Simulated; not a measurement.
# NbTlSe3 (model cell, started as cubic perovskite with Nb in the octahedra), mode at q = (0, -0.5, -0.5) of 57.0i cm⁻¹, pattern of space group no. 127: energy from the parent against largest atomic shift, fitted and tested on a withheld row

System: NbTlSe3 (model cell, started as cubic perovskite with Nb in the octahedra), mode at q = (0, -0.5, -0.5) of 57.0i cm⁻¹, pattern of space group no. 127, 2 Tl, 2 Nb and 6 Se in the cell. Cell as run: a = 5.037, b = 7.124, c = 7.124 Å, angles 90.0, 90.0, 90.0°, 10 atoms. From the study “NbTlSe3 (model cell, started as cubic perovskite with Nb in the octahedra): a soft mode frozen in”.

Method: DFT PBEsol, scalar-relativistic, plane waves, PAW; PAW set soft_1. Settings shared by all rows: cutoff 420 eV, Methfessel-Paxton occupations, smearing width 0.2 eV. Each path keeps the symmetry of its pattern, so a lower phase may lie along a pattern not tried. Spin-orbit coupling is left out, which can matter for the heavy elements here. The starting cell was built on a prototype and not taken from a measurement, so the phase need not exist.

The table, with one value held back:

```tsv
largest atomic shift (Å)	energy from the parent (meV/atom)
0	0.00
0.04	-0.26
0.08	-1.04
0.14	-3.26
0.22	?
0.32	-16.94
0.45	-27.53
0.6	-32.30
```

Choose a law, fit it, and give the withheld energy from the parent (largest atomic shift = 0.22 Å).

**Law.** Measured from the parent, where it is zero, the energy is expanded in even powers of the amplitude, as for a mode whose two signs are alike. In symbols, E = c2 u² + c4 u⁴ + c6 u⁶, with energy from the parent in meV/atom.

**Fit.** Least squares on 6 rows gives c2 = -189.422, c4 = 243.281 and c6 = 93.6925.

```tsv
largest atomic shift (Å)	computed	fit	computed − fit
0.04	-0.26	-0.302	0.042
0.08	-1.04	-1.202	0.162
0.14	-3.26	-3.619	0.359
0.32	-16.94	-16.745	-0.195
0.45	-27.53	-27.604	0.074
0.6	-32.30	-32.291	-0.009
```

The quadratic term is negative, so the parent is unstable along this mode; the fit's minimum lies at u = 0.572 Å, 32.7 meV/atom down.

**Prediction.** At largest atomic shift = 0.22 Å the law predicts -8.588 meV/atom. The computed value is -8.29 meV/atom, 0.298 above the prediction (3.5 % of it). The row lies between fitted rows, so this is an interpolation. The miss is 1.6 times the rms residual of the fit, 0.183.

Measured cost of this study's runs, whether or not they are used above (PBEsol, NbTlSe3, cutoff 420 eV), all on 4 threads of Arm Neoverse V1, shared host:

| run | atoms | k-mesh | q-mesh | runs | wall time |
| --- | --- | --- | --- | --- | --- |
| SCF | 5 | 4×4×4 | – | 1 | 1.4 s |
| cell relaxation | 5 | 8×8×8 | – | 2 | 7.9 to 19 s each |
| DFPT phonons | 5 | 8×8×8 | – | 1 | 1.7 min |
| DFPT phonons | 5 | 8×8×8 | 2×2×2 | 1 | 8.1 min |
| SCF | 10 | 8×8×8 | – | 13 | 13 to 43 s each |
| cell relaxation | 10 | 8×8×8 | – | 6 | 55 s to 8.6 min each |
| SCF | 10 | 8×6×6 | – | 8 | 16 to 18 s each |

[Logs are printed without paths, hosts, clocks, repeated set-up lines and the standing remarks that a program may print on its own settings, such as how far it seeks lower states.]

[Hosts, paths, dates, database ids (printed as entryN), source tags and the programs' standing remarks are cut or masked in the printed files.]
